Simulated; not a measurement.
# ZrSe2 monolayer (1T): modes against uniaxial strain along the armchair direction, normal to a, with the width clamped, part 2 of 2

Aim: how do the optical modes of ZrSe2 monolayer (1T) shift and split under this strain?

DFT PBE, scalar-relativistic, plane waves, PAW; PAW set soft_1.

So far. Step 4 (Tight relaxation): The largest force component left is 0.070 meV/Å, within the tolerances set.

### Step 5. Modes at rest

Phonons follow from the second derivative of the energy, found here by linear response.

The modes at rest are the reference of the series.

input.yaml reads:

```yaml
crystal:
  lattice:
    - [3.7988919932, 0.0, 0.0]
    - [-1.8994459966, 3.2899369724, 0.0]
    - [0.0, 0.0, 29.9272]
  atoms:
    - { symbol: Zr, position: [0.0, 0.0, 0.3341441899] }
    - { symbol: Se, position: [0.3333333333, 0.6666666667, 0.3870153633] }
    - { symbol: Se, position: [0.6666666667, 0.3333333333, 0.2812730165] }
  periodic: [true, true, false]
kpoints:
  mp_grid: { grid: [12, 12, 1] }
hamiltonian:
  xc: pbe
  pseudopotentials: { kind: paw, paw: { folder: soft_1 } }
scf:
  occupations: { method: fixed }
output:
  eigenvalues: true
phonons:
  method: dfpt
```

Command:

```console
dft run input.yaml --threads 4 --pin off --max-ram 16384MiB --backend cpu --events-out ev --progress --plain --runs-dir out
```

Numbers of over 12 decimals in the logs are rounded to 6 here.

Output:

```text
Warning: crystal.symmetry: narrowed to the stabiliser of the run's FFT grids — unitary ops 12 → 6. A phonons.method: dfpt run fills in the rows of the dynamical matrix that it does not solve by its symmetry operations, which is exact only for operations that map its FFT grids onto themselves: filled in by any other, the frequencies could depend on the order in which like atoms are typed, or, by more than the grids' own error, on where the crystal sits among the grids' points. Excluded: 6 operations. The run can therefore solve more perturbations, solve them on more k-points, or both, and cost more. [rest of the remark cut]
[...]
Crystal: 3 atoms, lattice volume = 374.034 Å³
Basis set: ecut = 420 eV, 7301 PW (Γ), exchange–correlation on 54×54×432 points (8 copies of the dense FFT grid, shifted against one another)
Bands: 27, of which v1, the nominal top of the filled ones, is band 22 counted from 1 (21 counted from 0)
Symmetry: 12 space group operations
k-points: 43 of 144 (irreducible under 2 space group operations, time reversal used)
[...]
SCF iter   1: F=—  HF=-15126.603773 eV  |F-HF|=—  |Δ(HF+E_count)|=         —  Δρ=1.75e-2  dr2=1.80e0  ethr=3.10e-3  ⟨swp⟩=6.9  Hψ=5089  notcnv=0  defer=122
[...]
SCF iter  10: F=-15126.106842 eV  HF=-15126.106842 eV  |F-HF|=8.73e-11  |Δ(HF+E_count)|=  3.24e-10  Δρ=4.88e-8  dr2=9.30e-12  ethr=1.00e-12  ⟨swp⟩=24.1  Hψ=10551  notcnv=0
SCF 1 converged in 10 iterations: F = -15126.106842 eV  dr2 = 9.30e-12
[...]
DFPT response loops at Γ: preconditioner auto → none (the input reference at scf.mixing.eps_inf says where Resta's filter doesn't serve); β = 0.50; Broyden in place of MSR1
SCF converged after 10 iterations
Free energy (F): -15126.106842 eV
[...]
Internal energy: -15126.106842 eV  (E = F + TS)
E sigma→0 (E₀):  -15126.106842 eV
Fermi energy:    -5.623202 eV
[...]
--- Band table (eV; the first three rows and the last of 43) ---
  k-point 0: bands = [... 18 lower, -8.1031, -6.7320, -5.6232, -5.6232, -4.4946, -4.4946, -3.9084, -1.1383, ... 1 higher]
  k-point 1: bands = [... 18 lower, -8.0695, -6.5474, -6.1955, -5.8740, -4.4215, -4.2203, -3.7489, -1.5822, ... 1 higher]
  k-point 2: bands = [... 18 lower, -7.9910, -7.1983, -6.3199, -6.2763, -4.5329, -3.7644, -3.4319, -2.0227, ... 1 higher]
  k-point 42: bands = [... 18 lower, -8.2130, -7.9049, -7.8968, -7.0567, -3.9471, -3.5196, -2.8687, -1.7804, ... 1 higher]
--- Phonons (Γ-DFPT): 6 representative perturbations + reference, on 43 of 144 k-points (Σ response iterations 30) ---
  ASR residual: 1.173e-4 → 0.000e0 eV/Å²; symmetrization residual: 2.932e-5 eV/Å²
  The last average, over the group as it would stand without the narrowing to the FFT grids, took up to 2.279e-6 eV/Å² of the zone centre's force constants
  ASR residual per site (eV/Å²): 1.17e-4 2.26e-5 2.82e-5
  Γ frequencies (cm⁻¹): 0.00 0.00 0.00 97.19 97.19 139.42 139.42 183.27 249.03
  non-analytic LO–TO correction: not included (Born effective charges unavailable; polar crystals: no LO–TO splitting at Γ)
```

Elapsed: 36 s, on 4 threads of AMD EPYC 9R45, shared host; peak memory 1.9 GiB; 2.3 min of CPU time.

This step gave:

```yaml
sum_rule_residual_before_enforcement: 1.17e-4 eV/Å²
point_group: -3m
highest_optical_mode_at_the_zone_centre_no_lo_to_term: 249.0 cm⁻¹
lowest_optical_zone_centre_mode: 97.19 cm⁻¹
```

Without the LO-TO term. Patterns of degenerate modes are one choice out of their space. Modes at Γ, with each element's share of the kinetic energy:

```csv
mode,frequency (cm⁻¹),symmetry,Zr %,Se %
1,0.0,acoustic,37,63
2,0.0,acoustic,37,63
3,0.0,acoustic,37,63
4,97.2,Eu,63,37
5,97.2,Eu,63,37
6,139.4,Eg,0,100
7,139.4,Eg,0,100
8,183.3,A1g,0,100
9,249.0,A2u,63,37
```

Displacements in mode 5 (97.2 cm⁻¹), the largest set to 1:
```
Zr1  0.18  1.00  0.00
Se2 -0.10 -0.58  0.00
Se3 -0.10 -0.58  0.00
```

Displacements in mode 9 (249.0 cm⁻¹), the largest set to 1:
```
Zr1  0.00  0.00  1.00
Se2  0.00  0.00 -0.58
Se3  0.00  0.00 -0.58
```

Before it was imposed, the acoustic sum rule was missed by 1.2e-4 eV/Å². Small misses are needed for a sound result but don't prove that mesh and cutoff are converged. The lowest optical mode is real, 97.2 cm⁻¹.

### Step 6. Relaxation of a member: uniaxial strain of +5 % along the armchair direction, normal to a, with the width clamped

The cell takes a uniaxial strain of +5 % along the armchair direction, normal to a, with the width clamped. The cell is held, and the atoms relax in it.

input.yaml reads:

```yaml
crystal:
  lattice:
    - [3.7988919932, 0.0, 0.0]
    - [-1.8994459966, 3.4544338209, 0.0]
    - [0.0, 0.0, 29.9272]
  atoms:
    - { symbol: Zr, position: [0.0, 0.0, 0.3341441899] }
    - { symbol: Se, position: [0.3307551082, 0.6615102164, 0.3858585598] }
    - { symbol: Se, position: [0.6692448918, 0.3384897836, 0.28242982] }
  periodic: [true, true, false]
kpoints:
  mp_grid: { grid: [12, 12, 1] }
hamiltonian:
  xc: pbe
  pseudopotentials: { kind: paw, paw: { folder: soft_1 } }
scf:
  occupations: { method: gaussian, width: 0.02 }
output:
  forces: true
  stress: true
  eigenvalues: true
relax:
  adjacent_minimum: "off"
  f_tol: 0.001
  max_steps: 60
```

Output:

```text
[...]
--- Relaxed structure (4 steps of the walk, 3 accepted, 0 SCFs on fresh bases) ---
  F+E_penalty+E_count = -15126.04899204 eV   max|allowed force component| = 3.777e-4 eV/Å
  cell:  # Å, volume = 392.7353 Å³
    - [3.7988919932, 0.0, 0.0]
    - [-1.8994459966, 3.4544338209, 0.0]
    - [0.0, 0.0, 29.9272]
  atoms:
    - { symbol: Zr, position: [0.0, 0.0, 0.334144] }
    - { symbol: Se, position: [0.330286, 0.660571, 0.385566] }
    - { symbol: Se, position: [0.669714, 0.339429, 0.282723] }
[key lines of the parts left out:]
SCF converged after 4 iterations
Free energy (F): -15126.048992 eV
Fermi energy:    -5.388296 eV
P = ½ c Tr σ = -1.6783 N/m
```

It took 11 s on 4 threads; peak memory 0.96 GiB; 42 s of CPU time.

Step by step:

| step | energy less that of the first step (eV) | largest force component (eV/Å) |
| --- | --- | --- |
| 1 | 0.0000 | 0.0769 |
| 2 | 0.0023 | 0.1625 |
| 3 | -0.0007 | 0.0023 |
| 4 | -0.0007 | 0.0004 |

Relaxation step 2 was tried and not accepted.

The run keeps the 4 symmetry operations that it works with, so distortions that break them were not tested.

Final coordinates:

```
Zr Se
1.0
     3.79889    0.00000    0.00000
    -1.89945    3.45443    0.00000
     0.00000    0.00000   29.92720
Zr Se
1 2
Direct
  0.00000 0.00000 0.33414
  0.33029 0.66057 0.38557
  0.66971 0.33943 0.28272
```

This step gave:

- gap on the k-mesh: 0.6006 eV
- area per atom: 4.374 Å²

The largest force component left is 0.38 meV/Å.

### Step 7. Zone-centre modes of the member: uniaxial strain of +5 % along the armchair direction, normal to a, with the width clamped

The zone-centre modes follow for uniaxial strain of +5 % along the armchair direction, normal to a, with the width clamped.

input.yaml, the sections that differ from step 6:

```yaml
crystal:
  lattice:
    - [3.7988919932, 0.0, 0.0]
    - [-1.8994459966, 3.4544338209, 0.0]
    - [0.0, 0.0, 29.9272]
  atoms:
    - { symbol: Zr, position: [0.0, 0.0, 0.3341441899] }
    - { symbol: Se, position: [0.3302856843, 0.6605713686, 0.3855658694] }
    - { symbol: Se, position: [0.6697143157, 0.3394286314, 0.2827225104] }
  periodic: [true, true, false]
scf:
  occupations: { method: fixed }
output:
  eigenvalues: true
phonons:
  method: dfpt
# kpoints, hamiltonian: as in step 6
# relax: removed
```

Output:

```text
[...]
Crystal: 3 atoms, lattice volume = 392.735 Å³
Basis set: ecut = 420 eV, 7697 PW (Γ), exchange–correlation on 54×54×432 points (8 copies of the dense FFT grid, shifted against one another)
Bands: 27, of which v1, the nominal top of the filled ones, is band 22 counted from 1 (21 counted from 0)
Symmetry: 4 space group operations
k-points: 43 of 144 (irreducible under 2 space group operations, time reversal used)
[...]
SCF iter   1: F=—  HF=-15126.602520 eV  |F-HF|=—  |Δ(HF+E_count)|=         —  Δρ=1.79e-2  dr2=2.08e0  ethr=3.10e-3  ⟨swp⟩=6.5  Hψ=5004  notcnv=0  defer=121
[...]
SCF iter  11: F=-15126.048992 eV  HF=-15126.048992 eV  |F-HF|=1.82e-10  |Δ(HF+E_count)|=  3.62e-10  Δρ=5.21e-8  dr2=1.50e-11  ethr=1.00e-12  ⟨swp⟩=23.7  Hψ=9962  notcnv=0
SCF 1 converged in 11 iterations: F = -15126.048992 eV  dr2 = 1.50e-11
[...]
SCF converged after 11 iterations
Free energy (F): -15126.048992 eV
[...]
Internal energy: -15126.048992 eV  (E = F + TS)
E sigma→0 (E₀):  -15126.048992 eV
Fermi energy:    -5.688586 eV
[...]
--- Band table (eV; the first three rows and the last of 43) ---
  k-point 0: bands = [... 18 lower, -8.1653, -6.6400, -5.9599, -5.6886, -4.7925, -4.5044, -3.9087, -1.3310, ... 1 higher]
  k-point 1: bands = [... 18 lower, -8.1311, -6.5441, -6.4387, -5.8915, -4.6778, -4.2766, -3.7555, -1.7616, ... 1 higher]
  k-point 2: bands = [... 18 lower, -8.0445, -7.3667, -6.3183, -6.2394, -4.7106, -3.8752, -3.4491, -2.2348, ... 1 higher]
  k-point 42: bands = [... 18 lower, -8.2441, -7.9722, -7.7733, -7.0449, -4.1556, -3.6672, -2.9872, -2.0199, ... 1 higher]
[...]
ASR residual: 1.084e-4 → 0.000e0 eV/Å²; symmetrization residual: 1.847e-5 eV/Å²
[...]
ASR residual per site (eV/Å²): 1.08e-4 3.51e-5 3.29e-5
  Γ frequencies (cm⁻¹): 0.00 0.00 0.00 87.29 92.16 135.95 140.36 176.02 235.28
[...]
```

Run time: 61 s. Hardware: 4 threads; peak memory 1.9 GiB.

This step gave:

* sum-rule residual before enforcement: 1.08e-4 eV/Å²
* point group: 2/m
* highest optical mode at the zone centre (no LO-TO term): 235.3 cm⁻¹
* lowest optical zone-centre mode: 87.29 cm⁻¹

Without the LO-TO term. Patterns of degenerate modes are one choice out of their space. The modes at Γ (shares of kinetic energy by element, %):

```csv
mode,frequency (cm⁻¹),symmetry,Zr %,Se %
1,0.0,acoustic,37,63
2,0.0,acoustic,37,63
3,0.0,acoustic,37,63
4,87.3,Bu,63,37
5,92.2,Au,63,37
6,135.9,Ag,0,100
7,140.4,Bg,0,100
8,176.0,Ag,0,100
9,235.3,Bu,63,37
```

The lowest optical mode is real, 87.3 cm⁻¹, and the highest lies at 235.3 cm⁻¹.

Between step 5 and this run (strain 5 %) the value for the highest optical mode at the zone centre (no LO-TO term) moves from 249 cm⁻¹ to 235 cm⁻¹ (-6 %).

### Step 8. Relaxation of a member: uniaxial strain of -3 % along the armchair direction, normal to a, with the width clamped

The cell takes a uniaxial strain of -3 % along the armchair direction, normal to a, with the width clamped. The cell is held, and the atoms relax in it.

input.yaml reads:

```yaml
crystal:
  lattice:
    - [3.7988919932, 0.0, 0.0]
    - [-1.8994459966, 3.1912388632, 0.0]
    - [0.0, 0.0, 29.9272]
  atoms:
    - { symbol: Zr, position: [0.0, 0.0, 0.3341441899] }
    - { symbol: Se, position: [0.33503184, 0.6700636801, 0.3875858713] }
    - { symbol: Se, position: [0.66496816, 0.3299363199, 0.2807025085] }
  periodic: [true, true, false]
kpoints:
  mp_grid: { grid: [12, 12, 1] }
hamiltonian:
  xc: pbe
  pseudopotentials: { kind: paw, paw: { folder: soft_1 } }
scf:
  occupations: { method: gaussian, width: 0.02 }
output:
  forces: true
  stress: true
  eigenvalues: true
relax:
  adjacent_minimum: "off"
  f_tol: 0.001
  max_steps: 60
```

Output:

```text
[...]
Crystal: 3 atoms, lattice volume = 362.813 Å³
Basis set: ecut = 420 eV, 7125 PW (Γ), exchange–correlation on 54×50×432 points (8 copies of the dense FFT grid, shifted against one another)
Bands: 27, of which v1, the nominal top of the filled ones, is band 22 counted from 1 (21 counted from 0)
Symmetry: 4 space group operations
[...]
--- Relaxed structure (5 steps of the walk, 4 accepted, 0 SCFs on fresh bases) ---
  F+E_penalty+E_count = -15126.08326785 eV   max|allowed force component| = 7.201e-6 eV/Å
  cell:  # Å, volume = 362.8126 Å³
    - [3.7988919932, 0.0, 0.0]
    - [-1.8994459966, 3.1912388632, 0.0]
    - [0.0, 0.0, 29.9272]
  atoms:
    - { symbol: Zr, position: [0.0, 0.0, 0.334144] }
    - { symbol: Se, position: [0.335986, 0.671973, 0.387870] }
    - { symbol: Se, position: [0.664014, 0.328027, 0.280419] }
[key lines of the parts left out:]
SCF converged after 3 iterations
Free energy (F): -15126.083268 eV
Fermi energy:    -5.286220 eV
P = ½ c Tr σ = 1.2586 N/m
```

It took 13 s on 4 threads; peak memory 0.92 GiB.

The steps of the relaxation:

```csv
step,energy less that of the first step (eV),largest force component (eV/Å)
1,0.0000,0.0891
2,0.0030,0.1962
3,-0.0010,0.0045
4,-0.0010,0.0016
5,-0.0010,0.0000
```

Relaxation step 2 was tried and not accepted.

The run keeps the 4 symmetry operations that it works with, so distortions that break them were not tested.

The atoms that moved most (Å):

```csv
atom,dx,dy,dz,length
Se3,0.000,-0.006,-0.008,0.010
Se2,0.000,0.006,0.008,0.010
```

Final coordinates:

```xyz
3
Lattice="3.7989 0.0000 0.0000 -1.8994 3.1912 0.0000 0.0000 0.0000 29.9272" Properties=species:S:1:pos:R:3
Zr    0.0000    0.0000   10.0000
Se    0.0000    2.1444   11.6079
Se    1.8994    1.0468    8.3921
```

Numbers from this step:

```yaml
gap_on_the_k_mesh: 0.2078 eV
area_per_atom: 4.041 Å²
```

The largest force component left is 0.0072 meV/Å.

### Step 9. Modes of this member: uniaxial strain of -3 % along the armchair direction, normal to a, with the width clamped

The zone-centre modes follow for uniaxial strain of -3 % along the armchair direction, normal to a, with the width clamped.

input.yaml, the sections that differ from step 8:

```yaml
crystal:
  lattice:
    - [3.7988919932, 0.0, 0.0]
    - [-1.8994459966, 3.1912388632, 0.0]
    - [0.0, 0.0, 29.9272]
  atoms:
    - { symbol: Zr, position: [0.0, 0.0, 0.3341441899] }
    - { symbol: Se, position: [0.3359862933, 0.6719725866, 0.3878697019] }
    - { symbol: Se, position: [0.6640137067, 0.3280274134, 0.2804186779] }
  periodic: [true, true, false]
output:
  eigenvalues: true
phonons:
  method: dfpt
# kpoints, hamiltonian, scf: as in step 8
# relax: removed
```

Output:

```text
[...]
Crystal: 3 atoms, lattice volume = 362.813 Å³
Basis set: ecut = 420 eV, 7125 PW (Γ), exchange–correlation on 54×54×432 points (8 copies of the dense FFT grid, shifted against one another)
Bands: 27, of which v1, the nominal top of the filled ones, is band 22 counted from 1 (21 counted from 0)
Symmetry: 4 space group operations
[...]
k-point 2: bands = [... 18 lower, -7.9477, -7.0648, -6.3066, -6.2887, -4.4075, -3.7010, -3.4499, -1.8946, ... 1 higher]
  k-point 42: bands = [... 18 lower, -8.1891, -7.9614, -7.8614, -7.0535, -3.8054, -3.4438, -2.7904, -1.6375, ... 1 higher]
[...]
ASR residual: 2.589e-5 → 0.000e0 eV/Å²; symmetrization residual: 1.851e-5 eV/Å²
[...]
ASR residual per site (eV/Å²): 1.45e-5 1.46e-5 2.59e-5
  Γ frequencies (cm⁻¹): 0.00 0.00 0.00 92.02 94.86 138.77 139.87 187.74 257.46
[...]
[key lines of the parts left out:]
SCF converged after 11 iterations
Free energy (F): -15126.083268 eV
Fermi energy:    -5.286215 eV
```

Run time: 56 s. Hardware: 4 threads; peak memory 1.8 GiB; 3.5 min of CPU time.

Numbers from this step:

| Quantity | Value |
| --- | --- |
| sum-rule residual before enforcement | 2.59e-5 eV/Å² |
| highest optical mode at the zone centre (no LO-TO term) | 257.5 cm⁻¹ |
| lowest optical zone-centre mode | 92.02 cm⁻¹ |

Without the LO-TO term. Patterns of degenerate modes are one choice out of their space. The modes at Γ (shares of kinetic energy by element, %):

```
mode  frequency (cm⁻¹)  symmetry  Zr %  Se %
   1               0.0  acoustic    37    63
   2               0.0  acoustic    37    63
   3               0.0  acoustic    37    63
   4              92.0        Bu    63    37
   5              94.9        Au    63    37
   6             138.8        Bg     0   100
   7             139.9        Ag     0   100
   8             187.7        Ag     0   100
   9             257.5        Bu    63    37
```

The lowest optical mode is real, 92.0 cm⁻¹, and the highest lies at 257.5 cm⁻¹.

### Step 10. All members side by side

The members are set side by side, also those not shown above.

Energies are extrapolated to zero smearing, and E0 is that at rest; the cell is clamped and the atoms are relaxed. State of the crystal along the series:

| strain (%) | E - E0 (meV/atom) | gap on mesh (eV) |
| --- | --- | --- |
| -3 | 7.858 | 0.2078 |
| -2 | 3.446 | 0.3094 |
| -1 | 0.8504 | 0.4077 |
| 0 | 0 | 0.5026 |
| 1 | 0.8182 | 0.524 |
| 2 | 3.231 | 0.5444 |
| 3 | 7.163 | 0.5639 |
| 4 | 12.54 | 0.5826 |
| 5 | 19.28 | 0.6006 |

Optical modes are counted from below at rest and tracked from member to member by their patterns, and modes that stay within 0.3 cm⁻¹ of each other stand once; labels, where given, are those at rest, then, where named, those of the strained cell; the cell is clamped and the atoms are relaxed. Optical modes along the series:

```csv
strain (%),optical mode 1 Eu to Bu single part (cm⁻¹),optical mode 2 Eu to Au single part (cm⁻¹),optical mode 3 Eg to Ag single part (cm⁻¹),optical mode 4 Eg to Bg single part (cm⁻¹),optical mode 5 A1g to Ag (cm⁻¹),optical mode 6 A2u to Bu (cm⁻¹)
-3,92.02,94.86,139.9,138.8,187.7,257.5
-2,94.98,96.25,139.9,139,186.2,254.7
-1,96.62,97.08,139.7,139.2,184.8,251.9
0,97.19,97.19,139.4,139.4,183.3,249
1,96.82,96.93,139,139.6,181.8,246.2
2,95.59,96.26,138.4,139.8,180.3,243.4
3,93.58,95.23,137.7,140,178.9,240.6
4,90.81,93.86,136.9,140.2,177.4,237.9
5,87.29,92.16,135.9,140.4,176,235.3
```

Value and slope at zero strain of a cubic (a lower polynomial where under five rows exist) through the rows within 2 % of rest. Slopes at rest:

```csv
mode,frequency (cm⁻¹),shift per percent of strain (cm⁻¹)
optical mode 1 Eu to Bu single part,97.2,0.08
optical mode 2 Eu to Au single part,97.2,-0.1
optical mode 3 Eg to Ag single part,139.4,-0.37
optical mode 4 Eg to Bg single part,139.4,0.18
optical mode 5 A1g to Ag,183.3,-1.49
optical mode 6 A2u to Bu,249,-2.83
```

### Step 11. What came out

| Property | Result |
| --- | --- |
| members | 9 |
| highest optical mode at the zone centre (no LO-TO term), at rest | 249.0 cm⁻¹ |
| optical mode 3 Eg to Ag single part, shift per percent | -0.37 cm⁻¹ |
| optical mode 4 Eg to Bg single part, shift per percent | 0.18 cm⁻¹ |
| optical mode 5 A1g to Ag, shift per percent | -1.49 cm⁻¹ |
| optical mode 6 A2u to Bu, shift per percent | -2.83 cm⁻¹ |

The strain lowers the symmetry: the level at 139.4 cm⁻¹ splits, into 135.9 and 140.4 cm⁻¹ at +5 %. Within 2 % of rest optical mode 1 Eu to Bu single part, optical mode 2 Eu to Au single part and optical mode 3 Eg to Ag single part bend away from a straight line, so a single slope holds only near rest. The fastest shift in the table of slopes is -2.8 cm⁻¹ for each percent (optical mode 6 A2u to Bu). The width is clamped, so the contraction across the strain that a free sheet shows is left out. These are harmonic frequencies at zero temperature: anharmonic shifts, linewidths and thermal expansion are left out. The starting cell was built on a prototype and not taken from a measurement. Only the zone centre was solved, so an instability at another wavevector cannot show here. In a sheet the LO-TO splitting vanishes at the zone centre, so no such term is missing here.

[Logs are printed without paths, hosts, clocks, repeated set-up lines and the standing remarks that a program may print on its own settings, such as how far it seeks lower states.]

[Hosts, paths, dates, database ids (printed as entryN), source tags and the programs' standing remarks are cut or masked in the printed files.]
